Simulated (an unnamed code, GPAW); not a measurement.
# Screening of a field by 2H-NbSSe under Y2NS2 MXene, AA, part 2 of 3

Wanted: the out-of-plane polarisability of 2H-NbSSe under Y2NS2 MXene, AA.

GPAW 26.7.0 and the unnamed code; unnamed-code plane waves; layer without images along its normal, relaxation of atoms and in-plane cell, with D3(BJ) dispersion (the session's first sound run).

So far. Step 2 (Relaxation): The relaxation lowered the energy of the cell by 1.06 eV.

## Step 3: Plane waves, PBE

The work function is the vacuum plateau of the electrostatic potential less the Fermi level; a dipole layer lets the two faces have plateaus of their own.

This step: GPAW, PAW setups; slab in vacuum (GPAW 26.7.0).

The cell differs from the one that the last finished run ended in (c 49.848 → 25.094 Å).

run.py

```python
import json
import numpy as np
from ase import Atoms
from gpaw import GPAW, PW

slab = Atoms(
    ['Se', 'Nb', 'S', 'S', 'Y', 'N', 'Y', 'S'],
    positions=[
        [0.00000, 2.08569, 7.00000],
        [0.00000, -0.00000, 8.63638],
        [-0.00000, 2.08569, 9.96426],
        [-0.00000, 2.08569, 12.08141],
        [1.80626, 1.04285, 13.85375],
        [-0.00000, -0.00000, 14.94895],
        [-0.00000, 2.08569, 16.63232],
        [1.80626, 1.04285, 18.09443]],
    cell=[[3.61252, 0.0, 0.0], [-1.80626, 3.12854, 0.0], [0.0, 0.0, 25.0944]],
    pbc=[True, True, False])

slab.calc = GPAW(mode=PW(500), xc='PBE', kpts={'size': (9, 9, 1), 'gamma': True},
                 occupations={'name': 'fermi-dirac', 'width': 0.05}, nbands='160%',
                 convergence={'density': 1e-05}, maxiter=200,
                 poissonsolver={'dipolelayer': 'xy'},
                 symmetry={'tolerance': 1e-3}, txt='slab.txt')
result = {}
energy = slab.get_potential_energy()
fermi = slab.calc.get_fermi_level()
v = slab.calc.get_electrostatic_potential().mean((0, 1)) - fermi
n = slab.calc.get_pseudo_density().mean((0, 1))
L = slab.cell[2, 2]
z = np.arange(len(v)) * L / len(v)
low, high = slab.positions[:, 2].min(), slab.positions[:, 2].max()
below, above = np.interp([low - 4.8, high + 4.8], z, v)
slopes = [np.interp(x, z, np.gradient(v, z)) for x in (low - 4.8, high + 4.8)]
eps = np.array([[slab.calc.get_eigenvalues(k, s) for k in range(len(slab.calc.get_ibz_k_points()))]
                for s in range(slab.calc.get_number_of_spins())]) - fermi
top, bottom = eps[eps < 0].max(), eps[eps > 0].min()
dipole = slab.get_dipole_moment()[2]
print(f'energy {energy:.4f} eV, Fermi level {fermi:.4f} eV, dipole {dipole:.5f} e A')
print(f'potential 4.8 A off the faces, from the Fermi level: lower {below:.4f} eV, upper {above:.4f} eV')
print(f'slope of the potential there: lower {slopes[0]:.5f}, upper {slopes[1]:.5f} eV/A')
print(f'nearest levels on the mesh: {top:.4f} and {bottom:.4f} eV')
print('magnetic moment', round(slab.get_magnetic_moment(), 3))
result.update(energy=energy, fermi=fermi, dipole=dipole, below=below, above=above, slopes=slopes, edges=[top, bottom],
              z=z.tolist(), v=v.tolist(), n=n.tolist(), positions=slab.positions.tolist(),
              forces=slab.get_forces(apply_constraint=False).tolist(), moments=slab.get_magnetic_moments().tolist())
json.dump(result, open('result.json', 'w'))
```

Run with:

```console
OMP_NUM_THREADS=1 OPENBLAS_NUM_THREADS=1 python run.py
```

The program printed:

```text
energy -53.1226 eV, Fermi level 1.4395 eV, dipole -0.09293 e A
potential 4.8 A off the faces, from the Fermi level: lower 5.1254 eV, upper 6.6155 eV
slope of the potential there: lower -0.00024, upper 0.00027 eV/A
nearest levels on the mesh: -0.2896 and 0.2972 eV
magnetic moment 0.0
```

Numbers from this step:

* dipole along the normal: -0.09293 e·Å
* levels nearest the Fermi level on the mesh: -0.2896, 0.2972 eV from the Fermi level
* upper work function: 6.616 eV
* lower work function: 5.125 eV
* upper ionisation energy: 6.905 eV

The electrostatic potential energy of an electron (without an applied field's), less the Fermi level, planar mean oscillates, so the rows of the table below give means over windows of 1.72 Å about each position, cut where the curve ends. Its maxima inside the range that stand out by 2 % of the span (Å: eV): 7.7: -4.71, 9.4: -8.45, 11.1: 1.47, 12.8: -3.24, 14.6: -7.33, 15.5: -1.29, 17.5: -5.08, 24.2: 6.62. Its minima: 7.0: -16.3, 8.6: -17.4, 9.9: -15.4, 12.1: -13.8, 13.8: -17.4, 14.9: -9.30, 16.6: -16.8, 18.0: -12.8.

Table of electrostatic potential energy of an electron (without an applied field's), less the Fermi level, planar mean by z; means over each step:

z (Å), electrostatic potential energy of an electron (without an applied field's), less the Fermi level, planar mean (eV) and a bar from the least value:
```
     0.86        5.2 ############################
     2.58        5.1 ############################
     4.30        5.1 ############################
     6.02       -0.1 ###################
     7.74      -10.6 ###
     9.46      -12.5 
    11.18       -2.9 ###############
    12.90       -8.6 ######
    14.62       -9.4 #####
    16.34       -9.5 #####
    18.06       -6.0 ##########
    19.78        6.1 #############################
    21.50        6.6 ##############################
    23.22        6.6 ##############################
    24.94        6.5 ##############################
```

The pseudo valence density, planar mean oscillates, so the rows of the table below give means over windows of 1 Å about each position, cut where the curve ends. Its maxima inside the range that stand out by 2 % of the span (Å: e/Å³): 6.7: 0.315, 7.4: 0.401, 8.6: 1.07, 12.5: 0.380, 13.9: 0.823, 16.7: 0.801. Its minima: 7.1: 0.208, 7.8: 0.373, 11.0: 0.159, 13.0: 0.266, 15.8: 0.246.

Pseudo valence density, planar mean against z; means over each step:

z (Å), pseudo valence density, planar mean (e/Å³) and a bar:
```
        3       0.00 
        4       0.00 
        5       0.01 
        6       0.13 #####
        7       0.29 ############
        8       0.54 #####################
        9       0.76 ##############################
       10       0.37 ###############
       11       0.20 ########
       12       0.33 #############
       13       0.34 ##############
       14       0.68 ###########################
       15       0.48 ###################
       16       0.40 ################
       17       0.60 ########################
       18       0.37 ###############
       19       0.14 ######
       20       0.01 
       21       0.00 
       22       0.00
```

Force by atom:

| atom | x (eV/Å) | y (eV/Å) | z (eV/Å) | size |
| --- | --- | --- | --- | --- |
| Se1 | 0.000 | 0.000 | -0.081 | 0.081 |
| Nb2 | 0.000 | 0.000 | -0.100 | 0.100 |
| S3 | 0.000 | 0.000 | -0.099 | 0.099 |
| S4 | 0.000 | 0.000 | 0.081 | 0.081 |
| Y5 | 0.000 | 0.000 | 0.032 | 0.032 |
| N6 | 0.000 | 0.000 | -0.027 | 0.027 |
| Y7 | 0.000 | 0.000 | 0.109 | 0.109 |
| S8 | 0.000 | 0.000 | 0.063 | 0.063 |

The layer is gapped, so the Fermi level lies somewhere inside the gap, set by smearing and numerics, and these work functions are no property of the material; the band edges below the vacuum level are. The potential is flat to 2.7e-4 eV/Å where it is read, so the vacuum is wide enough. The geometry is the other program's minimum (found with a dispersion term); here the largest force on a free atom is 0.11 eV/Å.

## Step 4: Field on

A uniform field along the normal polarises the slab; the atoms stay fixed, so this is the electronic response alone.

Changes to run.py since step 3:

```diff
@@ -4,2 +4,3 @@
 from gpaw import GPAW, PW
+from gpaw.external import ConstantElectricField
 
@@ -23,2 +24,3 @@
                  poissonsolver={'dipolelayer': 'xy'},
+                 external=ConstantElectricField(-0.2, [0, 0, 1]),
                  symmetry={'tolerance': 1e-3}, txt='slab.txt')
```

The program printed:

```text
energy -53.1567 eV, Fermi level 1.4938 eV, dipole -0.24876 e A
potential 4.8 A off the faces, from the Fermi level: lower 3.8128 eV, upper 7.7956 eV
slope of the potential there: lower -0.00028, upper 0.00019 eV/A
nearest levels on the mesh: -0.2759 and 0.2837 eV
magnetic moment 0.0
```

Numbers from this step:

| Quantity | Value |
| --- | --- |
| dipole along the normal | -0.2488 e·Å |
| levels nearest the Fermi level on the mesh | -0.2759, 0.2837 eV from the Fermi level |
| potential below the slab, the applied field's own ramp left out | 3.813 eV from the Fermi level |
| potential above the slab, the applied field's own ramp left out | 7.796 eV from the Fermi level |

The electrostatic potential energy of an electron (without an applied field's), less the Fermi level, planar mean oscillates, so the rows of the table below give means over windows of 1 Å about each position, cut where the curve ends. Its maxima inside the range that stand out by 2 % of the span (Å: eV): 7.7: -5.66, 9.4: -9.07, 11.1: 1.16, 12.8: -3.21, 14.6: -6.99, 15.5: -0.776, 17.5: -4.22, 23.8: 7.80. Its minima: 7.0: -17.4, 8.6: -18.2, 9.9: -15.9, 12.1: -13.9, 13.8: -17.2, 14.9: -8.91, 16.6: -16.1, 18.0: -11.8.

Table of electrostatic potential energy of an electron (without an applied field's), less the Fermi level, planar mean by z; means over each step:

z (Å), electrostatic potential energy of an electron (without an applied field's), less the Fermi level, planar mean (eV) and a bar from the least value:
```
        0        4.6 #########################
        1        3.8 ########################
        2        3.8 ########################
        3        3.8 ########################
        4        3.8 ########################
        5        3.7 ########################
        6        0.7 ####################
        7      -12.8 #
        8       -9.4 ######
        9      -13.7 
       10      -11.6 ###
       11       -0.2 ###################
       12       -9.3 ######
       13       -5.8 ###########
       14      -13.6 
       15       -5.9 ###########
       16       -6.3 ##########
       17      -10.5 ####
       18       -7.9 ########
       19        4.5 #########################
       20        7.7 ##############################
       21        7.8 ##############################
       22        7.8 ##############################
       23        7.8 ##############################
       24        7.8 ##############################
       25        7.4 #############################
```

Force by atom:

| atom | x (eV/Å) | y (eV/Å) | z (eV/Å) | size |
| --- | --- | --- | --- | --- |
| Se1 | 0.000 | 0.000 | -0.087 | 0.087 |
| Nb2 | 0.000 | 0.000 | -0.066 | 0.066 |
| S3 | 0.000 | 0.000 | -0.161 | 0.161 |
| S4 | 0.000 | 0.000 | 0.129 | 0.129 |
| Y5 | 0.000 | 0.000 | -0.027 | 0.027 |
| N6 | 0.000 | 0.000 | 0.035 | 0.035 |
| Y7 | 0.000 | 0.000 | 0.049 | 0.049 |
| S8 | 0.000 | 0.000 | 0.100 | 0.100 |

The dipole is now -0.249 e Å, against -0.093 in the run without a field.

## Step 5: Field on

Changes to run.py since step 4:

```diff
@@ -24,3 +24,3 @@
                  poissonsolver={'dipolelayer': 'xy'},
-                 external=ConstantElectricField(-0.2, [0, 0, 1]),
+                 external=ConstantElectricField(-0.1, [0, 0, 1]),
                  symmetry={'tolerance': 1e-3}, txt='slab.txt')
```

The program printed:

```text
energy -53.1358 eV, Fermi level 1.4666 eV, dipole -0.17099 e A
potential 4.8 A off the faces, from the Fermi level: lower 4.4684 eV, upper 7.2059 eV
slope of the potential there: lower -0.00026, upper 0.00023 eV/A
nearest levels on the mesh: -0.2831 and 0.2907 eV
magnetic moment 0.0
```

This step gave:

* dipole along the normal: -0.1710 e·Å
* levels nearest the Fermi level on the mesh: -0.2831, 0.2907 eV from the Fermi level
* potential below the slab, the applied field's own ramp left out: 4.468 eV from the Fermi level
* potential above the slab, the applied field's own ramp left out: 7.206 eV from the Fermi level

The electrostatic potential energy of an electron (without an applied field's), less the Fermi level, planar mean oscillates, so the rows of the table below give means over windows of 1 Å about each position, cut where the curve ends. Its maxima inside the range that stand out by 2 % of the span (Å: eV): 7.7: -5.18, 9.4: -8.76, 11.1: 1.32, 12.8: -3.23, 14.6: -7.16, 15.5: -1.03, 17.5: -4.65, 23.8: 7.21. Its minima: 7.0: -16.9, 8.6: -17.8, 9.9: -15.7, 12.1: -13.9, 13.8: -17.3, 14.9: -9.10, 16.6: -16.4, 18.0: -12.3.

Electrostatic potential energy of an electron (without an applied field's), less the Fermi level, planar mean against z; means over each step:

z (Å), electrostatic potential energy of an electron (without an applied field's), less the Fermi level, planar mean (eV) and a bar from the least value:
```
        0        5.0 ###########################
        1        4.5 ##########################
        2        4.5 ##########################
        3        4.5 ##########################
        4        4.5 ##########################
        5        4.3 ##########################
        6        1.3 ######################
        7      -12.3 ##
        8       -8.9 #######
        9      -13.3 #
       10      -11.3 ###
       11        0.0 ####################
       12       -9.2 ######
       13       -5.8 ###########
       14      -13.7 
       15       -6.1 ###########
       16       -6.5 ##########
       17      -10.8 ####
       18       -8.4 ########
       19        4.0 #########################
       20        7.1 ##############################
       21        7.2 ##############################
       22        7.2 ##############################
       23        7.2 ##############################
       24        7.2 ##############################
       25        6.9 ##############################
```

Force by atom:

| atom | x (eV/Å) | y (eV/Å) | z (eV/Å) | size |
| --- | --- | --- | --- | --- |
| Se1 | 0.000 | 0.000 | -0.083 | 0.083 |
| Nb2 | 0.000 | 0.000 | -0.083 | 0.083 |
| S3 | 0.000 | 0.000 | -0.128 | 0.128 |
| S4 | 0.000 | 0.000 | 0.104 | 0.104 |
| Y5 | 0.000 | 0.000 | 0.003 | 0.003 |
| N6 | 0.000 | 0.000 | 0.003 | 0.003 |
| Y7 | 0.000 | 0.000 | 0.079 | 0.079 |
| S8 | 0.000 | 0.000 | 0.082 | 0.082 |

The dipole is now -0.171 e Å, against -0.093 in the run without a field.

## Step 6: Field on

Changes to run.py since step 5:

```diff
@@ -24,3 +24,3 @@
                  poissonsolver={'dipolelayer': 'xy'},
-                 external=ConstantElectricField(-0.1, [0, 0, 1]),
+                 external=ConstantElectricField(-0.05, [0, 0, 1]),
                  symmetry={'tolerance': 1e-3}, txt='slab.txt')
```

The program printed:

```text
energy -53.1282 eV, Fermi level 1.4530 eV, dipole -0.13206 e A
potential 4.8 A off the faces, from the Fermi level: lower 4.7967 eV, upper 6.9109 eV
slope of the potential there: lower -0.00025, upper 0.00025 eV/A
nearest levels on the mesh: -0.2864 and 0.2940 eV
magnetic moment 0.0
```

The electrostatic potential energy of an electron (without an applied field's), less the Fermi level, planar mean oscillates, so the rows of the table below give means over windows of 1 Å about each position, cut where the curve ends. Its maxima inside the range that stand out by 2 % of the span (Å: eV): 7.7: -4.95, 9.4: -8.60, 11.1: 1.39, 12.8: -3.23, 14.6: -7.24, 15.5: -1.16, 17.5: -4.87, 24.2: 6.91. Its minima: 7.0: -16.6, 8.6: -17.6, 9.9: -15.6, 12.1: -13.8, 13.8: -17.3, 14.9: -9.20, 16.6: -16.6, 18.0: -12.6.

Electrostatic potential energy of an electron (without an applied field's), less the Fermi level, planar mean against z; means over each step:

z (Å), electrostatic potential energy of an electron (without an applied field's), less the Fermi level, planar mean (eV) and a bar from the least value:
```
        0        5.2 ############################
        1        4.8 ###########################
        2        4.8 ###########################
        3        4.8 ###########################
        4        4.8 ###########################
        5        4.6 ###########################
        6        1.6 ######################
        7      -12.0 ###
        8       -8.7 #######
        9      -13.1 #
       10      -11.2 ####
       11        0.0 ####################
       12       -9.2 #######
       13       -5.8 ############
       14      -13.8 
       15       -6.2 ###########
       16       -6.7 ##########
       17      -11.0 ####
       18       -8.7 #######
       19        3.7 #########################
       20        6.8 ##############################
       21        6.9 ##############################
       22        6.9 ##############################
       23        6.9 ##############################
       24        6.9 ##############################
       25        6.7 ##############################
```

## Step 7: Field on

Changes to run.py since step 6:

```diff
@@ -24,3 +24,3 @@
                  poissonsolver={'dipolelayer': 'xy'},
-                 external=ConstantElectricField(-0.05, [0, 0, 1]),
+                 external=ConstantElectricField(0.05, [0, 0, 1]),
                  symmetry={'tolerance': 1e-3}, txt='slab.txt')
```

The program printed:

```text
energy -53.1189 eV, Fermi level 1.4258 eV, dipole -0.05417 e A
potential 4.8 A off the faces, from the Fermi level: lower 5.4540 eV, upper 6.3210 eV
slope of the potential there: lower -0.00024, upper 0.00029 eV/A
nearest levels on the mesh: -0.2928 and 0.3004 eV
magnetic moment 0.0
```

Electrostatic potential energy of an electron (without an applied field's), less the Fermi level, planar mean against z:

| z (Å) | electrostatic potential energy of an electron (without an applied field's), less the Fermi level, planar mean (eV) |
| --- | --- |
| 0.0 | 5.89 |
| 0.5 | 5.45 |
| 1.0 | 5.45 |
| 1.5 | 5.45 |
| 2.0 | 5.45 |
| 2.5 | 5.45 |
| 3.0 | 5.45 |
| 3.5 | 5.45 |
| 4.0 | 5.45 |
| 4.5 | 5.42 |
| 5.0 | 5.33 |
| 5.5 | 4.93 |
| 6.0 | 3.13 |
| 6.5 | -4.05 |
| 7.0 | -16.0 |
| 7.5 | -6.61 |
| 8.0 | -6.35 |
| 8.5 | -16.1 |
| 9.0 | -12.9 |
| 9.5 | -8.85 |
| 10.0 | -14.9 |
| 10.5 | -3.25 |
| 11.0 | 1.49 |
| 11.5 | -1.74 |
| 12.0 | -13.1 |
| 12.5 | -6.29 |
| 13.0 | -3.96 |
| 13.5 | -12.7 |
| 14.0 | -16.3 |
| 14.5 | -7.79 |
| 15.0 | -8.80 |
| 15.5 | -1.50 |
| 16.0 | -5.79 |
| 16.5 | -16.1 |
| 17.0 | -11.7 |
| 17.5 | -5.40 |
| 18.0 | -12.7 |
| 18.5 | -3.60 |
| 19.0 | 4.08 |
| 19.5 | 5.88 |
| 20.0 | 6.23 |
| 20.5 | 6.30 |
| 21.0 | 6.32 |
| 21.5 | 6.32 |
| 22.0 | 6.32 |
| 22.5 | 6.32 |
| 23.0 | 6.32 |
| 23.5 | 6.32 |
| 24.0 | 6.32 |
| 24.5 | 6.32 |
| 25.0 | 6.01 |

## Step 8: Field on

Changes to run.py since step 7:

```diff
@@ -24,3 +24,3 @@
                  poissonsolver={'dipolelayer': 'xy'},
-                 external=ConstantElectricField(0.05, [0, 0, 1]),
+                 external=ConstantElectricField(0.1, [0, 0, 1]),
                  symmetry={'tolerance': 1e-3}, txt='slab.txt')
```

The program printed:

```text
energy -53.1172 eV, Fermi level 1.4125 eV, dipole -0.01515 e A
potential 4.8 A off the faces, from the Fermi level: lower 5.7833 eV, upper 6.0255 eV
slope of the potential there: lower -0.00024, upper 0.00031 eV/A
nearest levels on the mesh: -0.2955 and 0.3034 eV
magnetic moment 0.0
```

The electrostatic potential energy of an electron (without an applied field's), less the Fermi level, planar mean oscillates, so the rows of the table below give means over windows of 1.72 Å about each position, cut where the curve ends. Its maxima inside the range that stand out by 2 % of the span (Å: eV): 7.7: -4.23, 9.4: -8.13, 11.1: 1.63, 12.8: -3.25, 14.6: -7.50, 15.5: -1.54, 17.5: -5.52. Its minima: 7.0: -15.8, 8.6: -17.0, 9.9: -15.2, 12.1: -13.8, 13.8: -17.5, 14.9: -9.50, 16.6: -17.1, 18.0: -13.3.

Table of electrostatic potential energy of an electron (without an applied field's), less the Fermi level, planar mean by z; means over each step:

z (Å), electrostatic potential energy of an electron (without an applied field's), less the Fermi level, planar mean (eV) and a bar from the least value:
```
     0.86        5.8 ##############################
     2.58        5.8 ##############################
     4.30        5.7 ##############################
     6.02        0.5 #####################
     7.74      -10.1 ###
     9.46      -12.1 
    11.18       -2.8 ###############
    12.90       -8.6 ######
    14.62       -9.6 ####
    16.34       -9.8 ####
    18.06       -6.5 #########
    19.78        5.5 #############################
    21.50        6.0 ##############################
    23.22        6.0 ##############################
    24.94        6.0 ##############################
```

The dipole is now -0.0151 e Å, against -0.093 in the run without a field.

(Part 2 of 3 ends here.)

[Logs are printed without paths, hosts, clocks, repeated set-up lines and the standing remarks that a program may print on its own settings, such as how far it seeks lower states.]

[Hosts, paths, dates, database ids (printed as entryN), source tags and the programs' standing remarks are cut or masked in the printed files.]
